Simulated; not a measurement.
# Photoemission of amorphous SiO, part 7 of 7

Aim: make a small model of amorphous SiO and see how disorder spreads its core levels and valence spectrum.

DFT, LDA, plane-wave PAW, default files, scalar-relativistic.

So far. Step 5 (Dynamics at 300 K): Beyond half the shortest lattice vector, 4.0 Å, g(r) counts periodic images.

### 7. Valence states (continued)

Electrostatic potential energy in the bc plane at fractional x = 0.193, with atoms of Si and O within 0.2 Å of it. With pseudopotentials it is smooth inside the atoms' cores, unlike the true potential.

Ten even steps from '_' (-50 eV) to '@' (10 eV), each cell a mean:
```
@@@@@@@@@@@@@@@@@@@@@@@@@@@@@@@@@@@@@@@@@@@@
@@@@@@@@@@@@@@@@@@@@@@@@@@@@@@@@@@@@%%##%%@@
@@@@@@@@@@@@@@@@@@@@@@@@@@@@@@@@@@@@##++**@@
@@@@@@@@@@@@@@@@@@@@@@@@@@@@@@@@@@%%##++##@@
@@@@@@@@@@@@@@@@@@@@@@@@@@@@@@@@%%******%%@@
@@@@@@@@@@@@@@@@@@@@@@@@@@@@@@%%++..__--##@@
@@@@@@@@@@@@@@@@@@@@@@@@@@@@@@##--______++%%
++%%@@@@@@@@@@@@@@@@@@@@@@@@@@%%==____..++++
::**@@@@@@@@@@@@@@@@@@@@@@@@@@%%**----++**::
--**@@@@@@@@@@@@@@@@@@@@@@@@@@@@%%####%%##--
##%%@@@@@@@@@@@@@@@@@@@@@@@@@@@@@@@@@@@@@@##
####%%%%@@@@@@@@@@@@@@@@@@@@@@@@@@@@@@@@@@%%
++++####====##@@@@@@@@@@@@@@@@@@@@@@@@@@%%##
++++**++..__==%%%%%%@@##++**%%%%%%%%%%@@%%##
######++....--**++**##--....++##++==**%%%%%%
%%%%%%%%**++++::__..++--__..==++..__--##%%@@
@@@@@@@@@@%%++______--**==++##++____::**%%@@
@@@@@@@@@@%%++..____==%%%%@@%%**--::==##@@@@
@@@@@@@@@@%%##++--==**%%@@@@@@%%######%%@@@@
@@@@@@@@@@@@%%%%####%%@@@@@@@@@@%%%%%%%%@@@@
@@@@@@@@@@@@@@@@@@@@@@@@@@@@@@@@@@@@%%%%@@@@
@@@@@@@@@@@@@@@@@@@@@@@@@@@@@@@@@@@@@@%%@@@@
```
Columns run along b (8.0 Å; values clipped at the 3rd and 97th percentile), rows up along c (8.0 Å). Atoms in or near the plane, at fractional coordinates: Si at (0.38, 0.23), Si at (0.82, 0.68), O at (0.22, 0.36), O at (0.57, 0.30).

Recipe: projected DOS times atomic cross section and asymmetry factor (linear light, 30° from the polarisation), occupied states only, Fermi edge at 77 K, a Lorentzian width of 0.05 eV growing by 0 eV per eV of binding energy, and a resolution of 0.15 eV. Curves are cut 10 eV under the photon energy, above any shell that the free atom's threshold puts out of reach, or at the lower edge of the window: 11.2 eV at 21.2 eV, 24.3 eV at 100 eV, 24.3 eV at 1486.7 eV and 24.3 eV at 9251.7 eV. Matrix elements of the solid and inelastic losses aren't modelled, nor non-dipole terms, which matter above 3 keV.

Share of each shell in the spectrum's area (%), by photon energy:

```
shell  21.2 eV  100 eV  1486.7 eV  9251.7 eV
 O 2s      0.0    22.6       62.7       58.2
 O 2p     97.1    66.4        7.7        1.0
Si 3s      1.2     4.5       24.4       39.8
Si 3p      1.7     6.5        5.2        1.1
```

The largest force component on a free atom is 0.035 eV/Å, a little over the usual target of 0.03 eV/Å.

### 8. Core levels by total-energy differences

XPS shifts tell sites apart. Each chosen atom gets a core hole in a self-consistent pass of its own.

Contents of input.yaml:

```yaml
crystal:
  lattice:
    - [7.9933902033, 0.0, 0.0]
    - [0.0, 7.9933902033, 0.0]
    - [0.0, 0.0, 7.9933902033]
  atoms:
    - { symbol: Si_h, position: [-0.0121912543, 0.5598740951, 0.766156001] }
    - { symbol: Si_h, position: [0.8103654333, 0.080528993, 0.3453916216] }
    - { symbol: Si_h, position: [0.4928881988, 0.3521221415, 0.7932691308] }
    - { symbol: Si, position: [0.198587059, 0.3813503096, 0.2267610823] }
    - { symbol: Si, position: [0.4437234328, 0.6526606384, 0.6215424284] }
    - { symbol: Si, position: [0.9821908698, 0.2612846459, -0.0725457261] }
    - { symbol: Si, position: [1.1480499794, 0.7749854429, 0.2492340383] }
    - { symbol: Si, position: [1.0998559772, 0.0410122746, 0.3919191362] }
    - { symbol: Si, position: [0.1930432532, 0.8169598588, 0.67984369] }
    - { symbol: Si, position: [0.887305984, 0.8521590105, 0.1749929361] }
    - { symbol: Si, position: [0.3434004656, 0.8668557201, 0.0511112459] }
    - { symbol: Si, position: [0.6174341597, 0.6738349062, 0.9491687484] }
    - { symbol: Si, position: [0.6558105842, 0.1376671305, 0.1090807154] }
    - { symbol: Si, position: [0.6847468947, 0.4004679667, 0.5708535776] }
    - { symbol: Si, position: [0.4601165837, 0.3408509222, 0.0774595941] }
    - { symbol: O_h, position: [0.8589108019, 0.500924216, 0.616429623] }
    - { symbol: O_h, position: [1.1485276354, 0.9962566847, 0.5891992936] }
    - { symbol: O_h, position: [0.4547170407, 0.6956292772, 0.0653016496] }
    - { symbol: O, position: [0.6077763038, 0.4671592712, -0.0458017124] }
    - { symbol: O, position: [1.0340162341, 0.3450688053, 0.1128764925] }
    - { symbol: O, position: [0.7874198745, 1.1843322846, -0.0471118035] }
    - { symbol: O, position: [1.205777021, 0.2227819014, 0.3572559165] }
    - { symbol: O, position: [0.2626423679, 0.8799285269, 0.8642672948] }
    - { symbol: O, position: [0.5022598908, 1.0001026041, 0.0666511503] }
    - { symbol: O, position: [0.7269628417, 0.232924561, 0.4705051347] }
    - { symbol: O, position: [0.5885755922, 0.7261965723, 0.7566237497] }
    - { symbol: O, position: [0.5615085057, 0.5441918093, 0.4857148037] }
    - { symbol: O, position: [0.7891390048, 0.7391887683, 0.0267410851] }
    - { symbol: O, position: [0.354380947, 0.4957626817, 0.7306277035] }
    - { symbol: O, position: [1.1969032629, 0.5707086093, 0.303183963] }
kpoints:
  mp_grid: { grid: [2, 2, 2] }
scf:
  occupations: { method: fermi_dirac, width: 0.03 }
  n_extra_bands: 23
hamiltonian:
  xc: lda
  pseudopotentials: { kind: paw }
output:
  forces: true
  core_levels:
    shells: { Si_h: "2p", O_h: "1s" }
    counted_from: conduction_bottom
    add_spin: false
```

Started as:

```console
dft run input.yaml --threads 3 --pin off --max-ram 8192MiB --backend cpu --events-out ev --progress --plain --runs-dir out
```

Numbers of over 12 decimals in the logs are rounded to 6 here.

Output:

```text
[...]
Crystal: 30 atoms, lattice volume = 510.732 Å³
Basis set: ecut = 420 eV, 9939 PW (Γ)
Bands: 98, of which v1, the nominal top of the filled ones, is band 75 counted from 1 (74 counted from 0)
Symmetry: 1 space group operations
[...]
k-points: 8
[...]
SCF iter   1: F=—  HF=-17467.947320 eV  |F-HF|=—  |Δ(HF+E_count)|=         —  Δρ=1.21e-2  dr2=1.15e0  ethr=1.77e-3  ⟨swp⟩=6.4  Hψ=3763  notcnv=0  defer=62
[...]
SCF iter  10: F=-17467.634368 eV  HF=-17467.634368 eV  |F-HF|=2.21e-8  |Δ(HF+E_count)|=   2.11e-7  Δρ=2.98e-6  dr2=9.13e-8  ethr=6.67e-11  ⟨swp⟩=14.4  Hψ=4483  notcnv=0
SCF 1 converged in 10 iterations: F = -17467.634368 eV  dr2 = 9.13e-8
[...]
── core hole 1/6: 2p of Si_h 0 ──
── 2p of Si_h 0: 100.362 eV over the cell without the hole, in 25 iterations ──
── core hole 2/6: 2p of Si_h 1 ──
── 2p of Si_h 1: 99.992 eV over the cell without the hole, in 15 iterations ──
── core hole 3/6: 2p of Si_h 2 ──
── 2p of Si_h 2: 100.931 eV over the cell without the hole, in 27 iterations ──
── core hole 4/6: 1s of O_h 15 ──
── 1s of O_h 15: 527.245 eV over the cell without the hole, in 19 iterations ──
── core hole 5/6: 1s of O_h 16 ──
── 1s of O_h 16: 526.970 eV over the cell without the hole, in 13 iterations ──
── core hole 6/6: 1s of O_h 17 ──
── 1s of O_h 17: 527.679 eV over the cell without the hole, in 14 iterations ──
SCF converged after 10 iterations
Free energy (F): -17467.634368 eV
[...]
Internal energy: -17467.634368 eV  (E = F + TS)
E sigma→0 (E₀):  -17467.634368 eV
Fermi energy:    4.674037 eV
[...]
--- Forces (eV/Å), atoms counted from 1 ---
  atom   1  Si_h     0.03006326    -0.00258346    -0.03457844
  atom   2  Si_h     0.00222451    -0.01082746     0.00169409
  atom   3  Si_h    -0.01556506     0.00598628    -0.00377476
  atom   4  Si       0.00404965    -0.01522720     0.01145554
  atom   5  Si      -0.01531941    -0.00321600     0.01827693
  atom   6  Si      -0.02988919     0.02449569    -0.00388471
  atom   7  Si      -0.00304735    -0.00082231     0.00466846
  atom   8  Si       0.00039654     0.01184404     0.01092168
  atom   9  Si      -0.02060357    -0.00041279     0.03094922
  atom  10  Si       0.00318607    -0.01579945     0.00611415
  atom  11  Si      -0.00587503     0.00030971     0.00056678
  atom  12  Si      -0.00907277    -0.01023868    -0.00319301
  atom  13  Si       0.00563186    -0.00683525    -0.01025497
  atom  14  Si       0.01552231     0.00515423     0.02737650
  atom  15  Si       0.00276108    -0.00806301    -0.00156124
  atom  16  O_h     -0.01192073    -0.01608335    -0.01534027
  atom  17  O_h     -0.00578416    -0.00560571    -0.01574606
  atom  18  O_h     -0.00098720     0.00092545    -0.01055869
  atom  19  O        0.01080729     0.00235496    -0.00305238
  atom  20  O        0.01433873     0.00926680     0.01575683
  atom  21  O       -0.00742634    -0.00087640     0.00064853
  atom  22  O        0.00194368     0.01019303    -0.00989074
  atom  23  O        0.03121217     0.00980152    -0.00824392
  atom  24  O       -0.01114117    -0.00077646     0.00585626
  atom  25  O       -0.00746595     0.02068356    -0.00188231
  atom  26  O        0.00704431     0.00269718     0.00029581
  atom  27  O       -0.00034565    -0.01237114    -0.01005724
  atom  28  O        0.00127692     0.02144694    -0.00728366
  atom  29  O        0.01514339    -0.01146142     0.00529318
  atom  30  O       -0.00114292    -0.00415705    -0.00062977
  max |Σ_I F_I| component: 1.98e-4 eV/Å
--- Band table (eV; the first three rows and the last of 8) ---
  k-point 0: bands = [... 71 lower, 2.9599, 3.4862, 3.8683, 4.0191, 5.2582, 5.5869, 5.6252, 5.9979, ... 19 higher]
  k-point 1: bands = [... 71 lower, 3.0293, 3.5518, 3.8053, 3.8821, 5.2253, 5.6361, 5.8491, 5.9340, ... 19 higher]
  k-point 2: bands = [... 71 lower, 3.0818, 3.5485, 3.7361, 4.0986, 5.3795, 5.4547, 5.6089, 5.8506, ... 19 higher]
  k-point 7: bands = [... 71 lower, 2.9395, 3.5931, 3.7917, 4.0639, 5.2764, 5.4855, 5.6816, 5.9082, ... 19 higher]
--- Core levels from the conduction bottom, as differences alone (as output.core_levels.counted_from types it; a hole's nearest image at 8.0 Å) ---
  the holes have no spin, as output.core_levels.add_spin types it
  atom         alike  shell      binding/eV   shift/eV difference/eV images/eV   SCF
  Si_h 0           1     2p               –     +0.000       100.362         –    25
  Si_h 1           1     2p               –     -0.370        99.992         –    15
  Si_h 2           1     2p               –     +0.569       100.931         –    27
  O_h 15           1     1s               –     +0.000       527.245         –    19
  O_h 16           1     1s               –     -0.274       526.970         –    13
  O_h 17           1     1s               –     +0.435       527.679         –    14
  the dataset of Si_h with a 2p hole: scattering error 0.000 eV (0.000 eV in the local channel); free atom: scalar-relativistic, large and small components
  the two lines of Si_h's 2p: 2p1/2 +0.408 eV and 2p3/2 -0.204 eV off its levels, 1 : 2 in strength
  the dataset of O_h with a 1s hole: scattering error 0.001 eV (0.001 eV in the local channel); free atom: scalar-relativistic, large and small components
```

The job ended after 93 s (3 threads of Intel Xeon at 2.80GHz (Skylake/Cascade Lake), shared host; peak memory 1.2 GiB).

Each level is the free energy with the hole less that without it. The electron stays in the lowest empty state, so these are excitation energies, not binding energies. The hole's nearest image is 8.0 Å away, and the holes carry no spin, so absolute levels are rough.

| atom | region | shell | level (eV) | shift (eV) | potential at nucleus, shift (V) | j lines (eV) | doubts |
| --- | --- | --- | --- | --- | --- | --- | --- |
| Si1 | - | 2p | 100.36 | -0.57 | +0.22 | 100.77 / 100.16 | - |
| Si2 | - | 2p | 99.99 | -0.94 | -0.67 | 100.40 / 99.79 | - |
| Si3 | - | 2p | 100.93 | +0.00 | +0.00 | 101.34 / 100.73 | - |
| O16 | - | 1s | 527.24 | -0.43 | +0.56 | - | - |
| O17 | - | 1s | 526.97 | -0.71 | -0.08 | - | - |
| O18 | - | 1s | 527.68 | +0.00 | +0.00 | - | - |

Levels of p, d and f shells are means over their two j lines, weighted by degeneracy; the splitting comes from the atom's own solve. Shifts count from the last listed atom of each element. With the electron kept in the cell, its attraction to the hole differs by site and enters these shifts. A higher potential at the nucleus binds core electrons more tightly, so that column is a rough initial-state shift.

The Si 2p lines of the listed atoms alone (other atoms of the cell aren't counted), as Gaussians 0.3 eV wide, no depth weighting. Table of intensity by Si 2p level; read off at these points:

```csv
Si 2p level (eV),intensity (%)
99.20,0.00162
99.30,0.0447
99.40,0.665
99.50,5.27
99.60,22.6
99.70,52.8
99.80,67.8
99.90,54.1
100.00,48.0
100.10,65.7
100.17,73.9
100.20,73.5
100.30,61.0
100.40,47.5
100.50,43.6
100.60,64.3
100.70,96.1
100.74,99.9
100.80,89.7
100.90,46.8
101.00,14.5
101.10,7.91
101.20,18.6
101.30,31.9
101.33,33.3
101.40,29.8
101.50,15.1
101.60,4.14
101.70,0.615
101.80,0.0501
101.90,0.00219
```

The O 1s lines of the listed atoms alone (other atoms of the cell aren't counted), as Gaussians 0.3 eV wide, no depth weighting. Intensity against O 1s level; read off at these points:

O 1s level (eV), intensity (%) and a bar:
```
   526.40          0 
   526.50          0 
   526.60          1 
   526.70          9 ###
   526.80         36 ###########
   526.90         78 #######################
   527.00         99 ##############################
   527.10         98 ##############################
   527.20        100 ##############################
   527.30         84 #########################
   527.40         50 ###############
   527.50         45 #############
   527.60         74 ######################
   527.67         88 ##########################
   527.70         87 ##########################
   527.80         56 #################
   527.90         20 ######
   528.00          4 #
   528.10          0 
   528.20          0 
   528.30          0
```

At this level the gap is 1.11 eV on the k-mesh of the self-consistent run, which can miss the band edges.

### 9. Summary of results

- strongest listed peak within 13 eV of the zero, at 1486.7 eV: 10.9 eV binding, mostly Si 3s
- strongest listed peak within 13 eV of the zero, at 21.2 eV: 4.2 eV binding, mostly O 2p
- spread of the Si level over the listed sites: 0.94 eV
- spread of the O level over the listed sites: 0.71 eV

**Reading.** Over the listed sites the core levels spread as follows: Si 0.94 eV and O 0.71 eV. Among the sites run, the most bound Si 2p level is that of Si3, bonded to 2 Si and 2 O; the least bound, 0.94 eV shallower, that of Si2, bonded to 3 Si and 1 O. That is the order that electronegative neighbours give as a rule, though screening of the hole enters too. Among the sites run, the most bound O 1s level is that of O18, bonded to 2 Si; the least bound, 0.71 eV shallower, that of O17, bonded to 2 Si. These are excitation energies with the electron kept in the cell, so its attraction to the hole, which differs by site, enters the order. At 21.2 eV the valence spectrum has its highest listed peaks within 10.8 eV at 4.2 eV (O 2p), 4.8 eV (O 2p), 5.4 eV (O 2p), 6.0 eV (O 2p) and 7.2 eV (O 2p). At 1486.7 eV the valence spectrum has its highest listed peaks within 13 eV at 2.7 eV (Si 3s), 4.4 eV (mixed, O 2p leading), 9.4 eV (Si 3s), 10.0 eV (Si 3s) and 10.9 eV (Si 3s), and the deeper O 2s line at 20.0 eV is higher still. The shell named is the one with most of the intensity, cross sections included, not always the one with most states there. In the main run, from 1486.7 eV towards hard X-rays the Si 3s share grows by 15 points, as its cross section falls more slowly with photon energy than those of the shells it gains on. The spectra rest on a 2×2×2 mesh, so closely spaced maxima can be ripples of the mesh. The dynamics last under a picosecond in a cell of a few dozen atoms, so the model holds more coordination defects than a real glass, and only a few sites got holes.

[Logs are printed without paths, hosts, clocks, repeated set-up lines and the standing remarks that a program may print on its own settings, such as how far it seeks lower states.]

[Hosts, paths, dates, database ids (printed as entryN), source tags and the programs' standing remarks are cut or masked in the printed files.]

[Maps of the electrostatic potential energy from the program leave out the sawtooth potential of an applied field or a dipole correction, so their vacuum need not be flat; work functions include it.]
